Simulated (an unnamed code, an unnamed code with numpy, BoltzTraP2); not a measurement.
## KRbBr2 (invented, alpha-NaFeO2 type): gap against V/V0, fitted and tested on a withheld row

System: KRbBr2 (invented, alpha-NaFeO2 type), 1 K, 1 Rb and 2 Br in the cell, space group R-3m. Cell as run: a = 8.412, b = 8.412, c = 8.412 Å, angles 33.5, 33.5, 33.5°, 4 atoms. From the study “KRbBr2 (invented, alpha-NaFeO2 type): band edges against volume”.

Method: DFT PBE, scalar-relativistic, plane waves, PAW (unnamed code). Settings shared by all rows: cutoff 420 eV, 6×6×6 k-mesh. A parabola through the 4 points from -0.6 to 0.4 GPa with the conduction minimum at Γ gives a gap of 4.23 eV and a slope of 192 meV/GPa at zero pressure. Semilocal functionals usually give gaps that are too small, and light masses that are too light along with them. Spin–orbit coupling is left out, which can shift and split bands of the heavier elements. The structure was built on a prototype and is not known to exist; its stability against other structures was not tested.

Computed values, one withheld:

| V/V0 | gap (eV) |
| --- | --- |
| 0.85 | 4.6652 |
| 0.9 | 4.5020 |
| 0.94 | 4.3874 |
| 0.97 | 4.3080 |
| 1 | 4.2335 |
| 1.03 | 4.1637 |
| 1.06 | ? |

Choose a law, fit it, and give the withheld gap (V/V0 = 1.06).

**Law.** While the same band edges bound the gap, it moves smoothly with the deformation; a parabola in u = ln(V/0.97) holds the slope and its change. In symbols, E_g = c0 + c1 u + c2 u², with gap in eV.

**Fit.** Least squares on 6 rows gives c0 = 4.30742, c1 = -2.48695 and c2 = 1.66044.

| V/V0 | u | computed | fit | computed − fit |
| --- | --- | --- | --- | --- |
| 0.85 | -0.13206 | 4.6652 | 4.66480 | 0.00040 |
| 0.9 | -0.074901 | 4.5020 | 4.50301 | -0.00101 |
| 0.94 | -0.031416 | 4.3874 | 4.38719 | 0.00021 |
| 0.97 | 0 | 4.3080 | 4.30742 | 0.00058 |
| 1 | 0.030459 | 4.2335 | 4.23321 | 0.00029 |
| 1.03 | 0.060018 | 4.1637 | 4.16414 | -0.00044 |

The slope at u = 0 is -2.49 eV per unit of ln V, the volume deformation potential of the gap.

**Prediction.** At V/V0 = 1.06, u = 0.088728, so the law predicts 4.09983 eV. The computed value is 4.0979 eV, 0.00193 below the prediction (under 0.1 % of it). The row lies beyond the fitted rows, so this is an extrapolation. The miss is 3.5 times the rms residual of the fit, 0.00055.

Wall times in the study that this comes from, which may hold more runs than are used here (PBE, KRbBr2, 4 atoms), all on 4 threads of Arm Neoverse N1, shared host:

| program | run | k-mesh | cutoff | dense mesh | runs | wall time |
| --- | --- | --- | --- | --- | --- | --- |
| unnamed code | SCF | 6×6×6 | 420 eV | – | 1 | 3.7 s |
| unnamed code | cell relaxation | 6×6×6 | 420 eV | – | 8 | 16 to 24 s each |
| unnamed code | SCF, dense-mesh levels and bands, from a saved state | 6×6×6 | 420 eV | 12×12×12 | 7 | 19 to 23 s each |
| unnamed code | SCF and states at listed k-points, from a saved state | 6×6×6 | 420 eV | – | 7 | 13 to 20 s each |
| BoltzTraP2 | BoltzTraP2 interpolation and integration | – | – | 12×12×12 | 6 | 8.9 to 9.7 s each |

[Hosts, paths, dates, database ids (printed as entryN), source tags and the programs' standing remarks are cut or masked in the printed files.]
